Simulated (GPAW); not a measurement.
**1T-SnS2 monolayer: simulated STM images**

Wanted: filled- and empty-state images of 1T-SnS2 monolayer, with its work function.

Main program and level: GPAW 26.7.0; GPAW, PAW setups; layer in a repeated cell with vacuum, relaxation of atoms and in-plane cell, in the first sound run; inputs show where later runs differ.

This is a report of a sequence of runs, with most program output left out.

## (1) Starting point

The cell holds 3 atoms: 2 S and 1 Sn. Cell: a = 3.700 Å, b = 3.700 Å, c = 17.815 Å, α = 90.0°, β = 90.0°, γ = 120.0°. Vacuum lies along c.

## (2) Relaxation

The atoms are relaxed first, since the surface dipole, and with it the work function, follows the positions of the outer layers.

Input file run.py:

```python
import json
import numpy as np
from ase import Atoms
from ase.filters import FrechetCellFilter
from ase.optimize import BFGS
from gpaw import GPAW, PW

slab = Atoms(
    ['S', 'Sn', 'S'],
    positions=[
        [1.85000, 1.06810, 8.00000],
        [0.00000, 0.00000, 8.90758],
        [-0.00000, 2.13620, 9.81517]],
    cell=[[3.7, 0.0, 0.0], [-1.85, 3.20429, 0.0], [0.0, 0.0, 17.8152]],
    pbc=[True, True, True])

slab.calc = GPAW(mode=PW(600), xc='PBE', kpts={'size': (9, 9, 1), 'gamma': True},
                 occupations={'name': 'fermi-dirac', 'width': 0.05}, nbands='200%',
                 convergence={'density': 1e-05}, maxiter=200,
                 symmetry={'tolerance': 1e-3}, txt='slab.txt')
result = {}
# The in-plane cell is free; stress needs a cell that repeats along all three vectors
path = []
opt = BFGS(FrechetCellFilter(slab, mask=[1, 1, 0, 0, 0, 1]), maxstep=0.2)
opt.attach(lambda: path.append((slab.get_potential_energy(), slab.positions.tolist(), slab.get_forces().tolist())))
result['relaxed'] = bool(opt.run(fmax=0.02, steps=45))
result['path'] = path
result['cell'] = slab.cell.tolist()
print('in-plane lattice', slab.cell.cellpar().round(4)[[0, 1, 5]])
energy = slab.get_potential_energy()
fermi = slab.calc.get_fermi_level()
v = slab.calc.get_electrostatic_potential().mean((0, 1)) - fermi
n = slab.calc.get_pseudo_density().mean((0, 1))
L = slab.cell[2, 2]
z = np.arange(len(v)) * L / len(v)
low, high = slab.positions[:, 2].min(), slab.positions[:, 2].max()
below, above = np.interp([low - 5.8, high + 5.8], z, v)
slopes = [np.interp(x, z, np.gradient(v, z)) for x in (low - 5.8, high + 5.8)]
eps = np.array([[slab.calc.get_eigenvalues(k, s) for k in range(len(slab.calc.get_ibz_k_points()))]
                for s in range(slab.calc.get_number_of_spins())]) - fermi
top, bottom = eps[eps < 0].max(), eps[eps > 0].min()
dipole = slab.get_dipole_moment()[2]
print(f'energy {energy:.4f} eV, Fermi level {fermi:.4f} eV, dipole {dipole:.5f} e A')
print(f'potential 5.8 A off the faces, from the Fermi level: lower {below:.4f} eV, upper {above:.4f} eV')
print(f'slope of the potential there: lower {slopes[0]:.5f}, upper {slopes[1]:.5f} eV/A')
print(f'nearest levels on the mesh: {top:.4f} and {bottom:.4f} eV')
print('magnetic moment', round(slab.get_magnetic_moment(), 3))
result.update(energy=energy, fermi=fermi, dipole=dipole, below=below, above=above, slopes=slopes, edges=[top, bottom],
              z=z.tolist(), v=v.tolist(), n=n.tolist(), positions=slab.positions.tolist(),
              forces=slab.get_forces(apply_constraint=False).tolist(), moments=slab.get_magnetic_moments().tolist())
json.dump(result, open('result.json', 'w'))
```

Run with:

```
OMP_NUM_THREADS=1 OPENBLAS_NUM_THREADS=1 python run.py
```

The job ended after 6.5 min (1 thread of Arm Neoverse V2, shared host; peak memory 0.36 GiB).

This step gave:

- dipole along the normal: -2.78e-4 e·Å
- levels nearest the Fermi level on the mesh: -0.8409, 0.8118 eV from the Fermi level

Electrostatic potential energy of an electron (without an applied field's), less the Fermi level, planar mean against z:

```csv
z (Å),"electrostatic potential energy of an electron (without an applied field's), less the Fermi level, planar mean (eV)"
0.0,5.99
0.5,5.99
1.0,5.99
1.5,5.99
2.0,5.99
2.5,5.99
3.0,5.99
3.5,5.99
4.0,5.99
4.5,5.98
5.0,5.97
5.5,5.89
6.0,5.54
6.5,3.83
7.0,-3.31
7.5,-12.7
8.0,-5.09
8.5,-10.1
9.0,-15.6
9.5,-6.65
10.0,-7.16
10.5,-11.6
11.0,0.423
11.5,4.78
12.0,5.74
12.5,5.94
13.0,5.98
13.5,5.99
14.0,5.99
14.5,5.99
15.0,5.99
15.5,5.99
16.0,5.99
16.5,5.99
17.0,5.99
17.5,5.99
```

Pseudo valence density, planar mean against z:

```csv
z (Å),"pseudo valence density, planar mean (e/Å³)"
4,5.0e-5
5,0.00110
6,0.0252
7,0.291
8,0.388
9,1.18
10,0.392
11,0.228
12,0.0141
13,6.2e-4
14,2.8e-5
```

The relaxation lowered the energy of the cell by 3.59 eV (energies extrapolated to zero smearing; the optimiser's log prints free energies). The largest force left on a free atom is 0.0015 eV/Å.

## (3) Plane waves, PBE

The work function is the vacuum plateau of the electrostatic potential less the Fermi level; a dipole layer lets the two faces have plateaus of their own.

This step: GPAW, PAW setups; slab in vacuum (GPAW 26.7.0).

The cell differs from the one that the last finished run ended in (c 17.815 → 18.955 Å).

Input file run.py:

```python
import json
import numpy as np
from ase import Atoms
from ase.dft.stm import STM
from gpaw import GPAW, PW

slab = Atoms(
    ['S', 'Sn', 'S'],
    positions=[
        [1.84803, 1.06696, 8.00000],
        [0.00000, 0.00000, 9.47746],
        [0.00000, 2.13393, 10.95492]],
    cell=[[3.69607, 0.0, 0.0], [-1.84803, 3.20088, 0.0], [0.0, 0.0, 18.9549]],
    pbc=[True, True, False])

slab.calc = GPAW(mode=PW(400), xc='PBE', kpts={'size': (9, 9, 1), 'gamma': True},
                 occupations={'name': 'fermi-dirac', 'width': 0.05}, nbands='200%',
                 convergence={'density': 1e-05}, maxiter=200,
                 poissonsolver={'dipolelayer': 'xy'},
                 symmetry={'tolerance': 1e-3}, txt='slab.txt')
result = {}
energy = slab.get_potential_energy()
fermi = slab.calc.get_fermi_level()
v = slab.calc.get_electrostatic_potential().mean((0, 1)) - fermi
n = slab.calc.get_pseudo_density().mean((0, 1))
L = slab.cell[2, 2]
z = np.arange(len(v)) * L / len(v)
low, high = slab.positions[:, 2].min(), slab.positions[:, 2].max()
below, above = np.interp([low - 5.8, high + 5.8], z, v)
slopes = [np.interp(x, z, np.gradient(v, z)) for x in (low - 5.8, high + 5.8)]
eps = np.array([[slab.calc.get_eigenvalues(k, s) for k in range(len(slab.calc.get_ibz_k_points()))]
                for s in range(slab.calc.get_number_of_spins())]) - fermi
top, bottom = eps[eps < 0].max(), eps[eps > 0].min()
dipole = slab.get_dipole_moment()[2]
print(f'energy {energy:.4f} eV, Fermi level {fermi:.4f} eV, dipole {dipole:.5f} e A')
print(f'potential 5.8 A off the faces, from the Fermi level: lower {below:.4f} eV, upper {above:.4f} eV')
print(f'slope of the potential there: lower {slopes[0]:.5f}, upper {slopes[1]:.5f} eV/A')
print(f'nearest levels on the mesh: {top:.4f} and {bottom:.4f} eV')
print('magnetic moment', round(slab.get_magnetic_moment(), 3))
result.update(energy=energy, fermi=fermi, dipole=dipole, below=below, above=above, slopes=slopes, edges=[top, bottom],
              z=z.tolist(), v=v.tolist(), n=n.tolist(), positions=slab.positions.tolist(),
              forces=slab.get_forces(apply_constraint=False).tolist(), moments=slab.get_magnetic_moments().tolist())

# Images need the states of the whole zone, up to time reversal
slab.calc = slab.calc.fixed_density(symmetry={'point_group': False}, txt='states.txt', nbands='320%',
                                    convergence={'bands': 'CBM+2.3'})
stm = STM(slab)
result['stm'] = []
for bias in [-1.5, 2.0]:
    height = high + 3.0
    current = stm.get_averaged_current(bias, height)
    x, y, h = stm.scan(bias, current)
    i, f = divmod(height / L * stm.ldos.shape[2], 1)
    I = abs((1 - f) * stm.ldos[:, :, int(i)] + f * stm.ldos[:, :, int(i) + 1])
    print(f'bias {bias} V: mean current at 3.0 A {current:.4e}, corrugation {np.ptp(h):.4f} A')
    result['stm'].append(dict(bias=bias, current=current, h=(h - high).tolist(), I=I.tolist()))
json.dump(result, open('result.json', 'w'))
```

It took 84 s on 1 thread; peak memory 0.37 GiB.

This step gave:

- dipole along the normal: 3.54e-4 e·Å
- levels nearest the Fermi level on the mesh: -0.8391, 0.8101 eV from the Fermi level
- upper work function: 5.991 eV
- lower work function: 5.994 eV
- corrugation -1.5: 0.5872 Å
- corrugation 2: 0.04704 Å
- upper ionisation energy: 6.831 eV

Table of electrostatic potential energy of an electron (without an applied field's), less the Fermi level, planar mean by z:

z (Å), electrostatic potential energy of an electron (without an applied field's), less the Fermi level, planar mean (eV) and a bar from the least value:
```
        0        6.0 ##############################
        1        6.0 ##############################
        2        6.0 ##############################
        3        6.0 ##############################
        4        6.0 ##############################
        5        6.0 ##############################
        6        5.9 ##############################
        7        4.2 ###########################
        8      -13.0 
        9       -8.7 #######
       10       -7.8 ########
       11      -12.5 #
       12        4.5 ############################
       13        5.9 ##############################
       14        6.0 ##############################
       15        6.0 ##############################
       16        6.0 ##############################
       17        6.0 ##############################
       18        6.0 ##############################
```

Pseudo valence density, planar mean against z:

z (Å), pseudo valence density, planar mean (e/Å³) and a bar:
```
        4       0.00 
        5       0.00 
        6       0.00 
        7       0.09 #####
        8       0.30 ################
        9       0.55 ##############################
       10       0.51 ############################
       11       0.31 ################
       12       0.08 ####
       13       0.00 
       14       0.00 
       15       0.00
```

Tip height over the top atom over a1 and a2. Sample bias -1.5 V, constant current at the mean current 3.0 Å over the top atom.

Values in Å, 12 rows by 16 columns, each cell a mean:
```
2.78 2.84 2.90 2.97 3.03 3.08 3.11 3.12 3.12 3.10 3.07 3.01 2.95 2.88 2.82 2.77
2.85 2.92 2.99 3.06 3.11 3.15 3.17 3.18 3.16 3.13 3.09 3.03 2.95 2.88 2.82 2.80
2.93 3.01 3.09 3.14 3.18 3.22 3.23 3.22 3.19 3.14 3.09 3.01 2.93 2.86 2.83 2.85
2.98 3.07 3.13 3.18 3.22 3.24 3.24 3.22 3.17 3.12 3.05 2.97 2.89 2.84 2.84 2.90
3.04 3.11 3.16 3.20 3.23 3.23 3.22 3.18 3.12 3.06 2.97 2.89 2.83 2.81 2.86 2.93
3.05 3.11 3.16 3.19 3.20 3.19 3.16 3.12 3.06 2.97 2.89 2.81 2.77 2.80 2.87 2.95
3.04 3.09 3.12 3.14 3.13 3.12 3.08 3.02 2.93 2.85 2.76 2.71 2.71 2.78 2.87 2.95
3.01 3.05 3.07 3.08 3.06 3.03 2.98 2.91 2.83 2.74 2.69 2.67 2.71 2.78 2.87 2.93
2.93 2.96 2.97 2.96 2.94 2.90 2.86 2.81 2.75 2.71 2.70 2.71 2.74 2.80 2.85 2.90
2.87 2.88 2.88 2.87 2.86 2.84 2.82 2.80 2.79 2.78 2.78 2.79 2.80 2.82 2.84 2.86
2.79 2.79 2.80 2.82 2.84 2.86 2.89 2.90 2.92 2.92 2.91 2.89 2.87 2.85 2.82 2.80
2.75 2.77 2.81 2.86 2.91 2.95 2.99 3.01 3.02 3.01 2.99 2.95 2.91 2.87 2.82 2.77
```
Columns: a1 from 0 to 0.944; rows upwards: a2 from 0 to 0.944.

Local density of states summed over the bias window over a1 and a2. Sample bias -1.5 V, constant height 3.0 Å over the top atom.

Ten even steps from '0' (0.21 × 1e-4 arbitrary) to '9' (1.07 × 1e-4 arbitrary):
```
001223455554322100
012345566655432100
123456777765432100
124568898865421111
235689999865321111
345789998754321112
356799997653210012
356789876532100012
456788765421000012
355666553210000012
345555432100000012
334443321000000012
223322210000000012
122211100000000011
111111100000000111
000011111111111110
000011222222221100
000112333433321100
```
Columns: a1 from 0 to 0.944; rows upwards: a2 from 0 to 0.944.

Tip height over the top atom over a1 and a2. Sample bias 2 V, constant current at the mean current 3.0 Å over the top atom.

Values in Å, 12 rows by 16 columns, each cell a mean:
```
2.974 2.982 2.991 3.000 3.007 3.011 3.013 3.013 3.014 3.013 3.010 3.005 2.997 2.988 2.980 2.973
2.984 2.993 3.001 3.007 3.008 3.007 3.006 3.005 3.007 3.009 3.009 3.005 2.997 2.988 2.980 2.977
2.998 3.005 3.009 3.006 2.999 2.994 2.992 2.994 3.000 3.006 3.009 3.005 2.998 2.990 2.985 2.989
3.007 3.011 3.009 3.002 2.993 2.988 2.988 2.994 3.004 3.010 3.010 3.006 2.999 2.993 2.993 3.000
3.014 3.014 3.008 2.999 2.992 2.990 2.996 3.005 3.013 3.014 3.011 3.004 2.996 2.994 3.001 3.009
3.015 3.014 3.009 3.002 2.997 3.000 3.007 3.013 3.015 3.013 3.007 2.999 2.993 2.997 3.005 3.012
3.014 3.013 3.010 3.007 3.007 3.010 3.014 3.014 3.011 3.006 2.999 2.993 2.994 3.001 3.008 3.012
3.010 3.009 3.009 3.008 3.009 3.010 3.010 3.008 3.003 2.997 2.991 2.989 2.994 3.000 3.005 3.009
3.000 2.999 2.998 2.999 3.000 3.001 2.999 2.995 2.993 2.993 2.992 2.992 2.993 2.994 2.998 3.001
2.989 2.988 2.988 2.989 2.991 2.993 2.994 2.995 2.999 3.001 3.001 2.997 2.994 2.993 2.992 2.990
2.976 2.976 2.977 2.981 2.988 2.996 3.002 3.007 3.010 3.010 3.008 3.004 2.999 2.991 2.983 2.978
2.969 2.972 2.979 2.988 2.997 3.005 3.010 3.014 3.014 3.014 3.011 3.006 2.999 2.989 2.980 2.973
```
Columns: a1 from 0 to 0.944; rows upwards: a2 from 0 to 0.944.

Local density of states summed over the bias window over a1 and a2. Sample bias 2 V, constant height 3.0 Å over the top atom.

Ten even steps from '0' (3.53 × 1e-5 arbitrary) to '9' (3.88 × 1e-5 arbitrary):
```
013568999999865310
134688998998864311
356888777788865322
568876555678865323
788864334688875445
899753335799875457
999753357999865568
998754578999754579
999766799998655689
999878999987545789
998888999875445789
888888887654345678
766667765544445567
554555554555554555
333334455677655443
111224567888765422
001235789999875321
001357899999875310
```
Columns: a1 from 0 to 0.944; rows upwards: a2 from 0 to 0.944.

The layer is gapped, so the Fermi level lies somewhere inside the gap, set by smearing and numerics, and these work functions are no property of the material; the band edges below the vacuum level are. The potential is flat to 9.0e-5 eV/Å where it is read, so the vacuum is wide enough.

## (4) A changed run

One more run, with changed settings.

Changes to run.py since step 3:

```diff
@@ -3,3 +3,2 @@
 from ase import Atoms
-from ase.dft.stm import STM
 from gpaw import GPAW, PW
@@ -17,3 +16,3 @@
                  occupations={'name': 'fermi-dirac', 'width': 0.05}, nbands='200%',
-                 convergence={'density': 1e-05}, maxiter=200,
+                 convergence={'density': 1e-05}, maxiter=6,
                  poissonsolver={'dipolelayer': 'xy'},
@@ -42,16 +41,2 @@
               forces=slab.get_forces(apply_constraint=False).tolist(), moments=slab.get_magnetic_moments().tolist())
-
-# Images need the states of the whole zone, up to time reversal
-slab.calc = slab.calc.fixed_density(symmetry={'point_group': False}, txt='states.txt', nbands='320%',
-                                    convergence={'bands': 'CBM+2.3'})
-stm = STM(slab)
-result['stm'] = []
-for bias in [-1.5, 2.0]:
-    height = high + 3.0
-    current = stm.get_averaged_current(bias, height)
-    x, y, h = stm.scan(bias, current)
-    i, f = divmod(height / L * stm.ldos.shape[2], 1)
-    I = abs((1 - f) * stm.ldos[:, :, int(i)] + f * stm.ldos[:, :, int(i) + 1])
-    print(f'bias {bias} V: mean current at 3.0 A {current:.4e}, corrugation {np.ptp(h):.4f} A')
-    result['stm'].append(dict(bias=bias, current=current, h=(h - high).tolist(), I=I.tolist()))
 json.dump(result, open('result.json', 'w'))
```

The job ended after 12 s (1 thread; peak memory 0.19 GiB).

The fault put into the input: too few SCF iterations (maxiter = 6).

## (5) What came out

| Property | Result |
| --- | --- |
| work function, both faces (Fermi level placed in the gap by the smearing) | 5.99 eV |
| ionisation energy from the upper face (highest filled level on the mesh) | 6.83 eV |
| electron affinity from the upper face (lowest empty Kohn-Sham level on the mesh) | 5.18 eV |
| dipole along the normal | 3.5e-4 e Å, near the numerical noise |
| corrugation at -1.5 V | 0.587 Å |
| corrugation at 2 V | 0.0470 Å |

**Reading.** The corrugation at constant current is largest at -1.5 V, where the tip height varies by 0.59 Å over the cell. Negative sample bias images filled states, positive bias empty ones. The levels nearest the Fermi level on the mesh lie 1.65 eV apart, so the slab is gapped there: the smearing puts the Fermi level inside the gap, and from either face the ionisation energy is the work function plus 0.84 eV. Both are Kohn-Sham levels on the mesh, and semilocal gaps are too small, so the affinity tends to come out too large and the ionisation energy too small. The images are of Tersoff-Hamann type: an s-wave tip, no tip-sample forces, heights closer than in a microscope. Biases count from a Fermi level whose place in the gap is arbitrary, so only their reach past the band edges has a meaning. The small printed dipole stands for a step of -5.4 meV from the lower to the upper face, and the probes find -3.0 meV; values this small are near the numerical noise of both. The layer's cell and atoms come from the relaxation; spin-orbit coupling and temperature are left out.

[Logs are printed without paths, hosts, clocks, repeated set-up lines and the standing remarks that a program may print on its own settings, such as how far it seeks lower states.]

[Hosts, paths, dates, database ids (printed as entryN), source tags and the programs' standing remarks are cut or masked in the printed files.]
